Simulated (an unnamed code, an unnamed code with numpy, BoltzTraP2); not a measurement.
## PbO (invented, started as wurtzite): Seebeck coefficient, 600 K against p-type doping, fitted and tested on a withheld row

System: PbO (invented, started as wurtzite), 2 Pb and 2 O in the cell, space group P6_3mc. Cell as run: a = 4.175, b = 4.175, c = 5.581 Å, angles 90.0, 90.0, 120.0°, 4 atoms. From the study “PbO (invented, started as wurtzite): band edges, effective masses and transport”.

Method: DFT PBEsol, scalar-relativistic, plane waves, PAW (unnamed code). Settings shared by all rows: cutoff 420 eV. Semilocal functionals usually give gaps that are too small, and light masses that are too light along with them. Spin–orbit coupling is left out, which can shift and split bands of the heavier elements. The structure was built on a prototype and is not known to exist; its stability against other structures was not tested.

Boltzmann transport in rigid bands with a constant relaxation time, without phonon drag. Mean of the diagonal.

Computed values, one withheld:

| p-type doping (cm⁻³) | Seebeck coefficient, 600 K (μV/K) |
| --- | --- |
| 1.000e17 | 927.8 |
| 1.000e18 | 729.4 |
| 3.000e18 | 634.8 |
| 1.000e19 | 531.1 |
| 3.000e19 | 436.6 |
| 1.000e20 | ? |
| 3.000e20 | 241.4 |
| 1.000e21 | 147.9 |

**Question.** What Seebeck coefficient, 600 K should the row at p-type doping = 1.000e20 cm⁻³ hold? Fit a suitable law to the other rows.

**Law.** For a non-degenerate semiconductor the Seebeck coefficient moves by (k/e) ln 10 = 198 μV/K for each decade of carriers, a straight line in log10 n. Only rows with |S| over 200 μV/K (a picked bound, near the onset of degeneracy) and past any maximum of |S| are used. In symbols, S = c0 + c1 log10 n, with Seebeck coefficient, 600 K in μV/K.

**Fit.** Least squares on 6 rows: the means are 18.7385 for log10 n and 583.517 for the value; the sums about the means are Sxx = 7.27229 and Sxy = -1436.66. So c1 = Sxy/Sxx = -197.552 and c0 = 583.517 − c1 × 18.7385 = 4285.35.

| p-type doping (cm⁻³) | log10 n | computed | fit | computed − fit |
| --- | --- | --- | --- | --- |
| 1.000e17 | 17 | 927.8 | 926.97 | 0.83 |
| 1.000e18 | 18 | 729.4 | 729.41 | -0.01 |
| 3.000e18 | 18.477 | 634.8 | 635.18 | -0.38 |
| 1.000e19 | 19 | 531.1 | 531.86 | -0.76 |
| 3.000e19 | 19.477 | 436.6 | 437.63 | -1.03 |
| 3.000e20 | 20.477 | 241.4 | 240.08 | 1.32 |

The slope is -198 μV/K a decade, 100 % of the non-degenerate 198.

**Prediction.** At p-type doping = 1.000e20 cm⁻³, log10 n = 20, so the law predicts 334.31 μV/K. The computed value is 333.6 μV/K, 0.71 below the prediction (0.2 % of it). The row lies between fitted rows, so this is an interpolation. The miss is about equal to the rms residual of the fit, 0.84.

Wall times in the study that this comes from, which may hold more runs than are used here (unnamed code, PBEsol, PbO, 4 atoms, cutoff 420 eV), all on 2 threads of Arm Neoverse V1, shared host:

| run | k-mesh | dense mesh | runs | wall time |
| --- | --- | --- | --- | --- |
| SCF | 6×6×4 | – | 1 | 1.9 s |
| cell relaxation | 6×6×4 | – | 1 | 28 s |
| cell relaxation | 9×9×6 | – | 2 | 27 to 34 s each |
| SCF, dense-mesh levels and bands, from a saved state | 9×9×6 | 18×18×10 | 1 | 30 s |
| SCF and states at listed k-points, from a saved state | 9×9×6 | – | 3 | 7 to 16 s each |

[Hosts, paths, dates, database ids (printed as entryN), source tags and the programs' standing remarks are cut or masked in the printed files.]
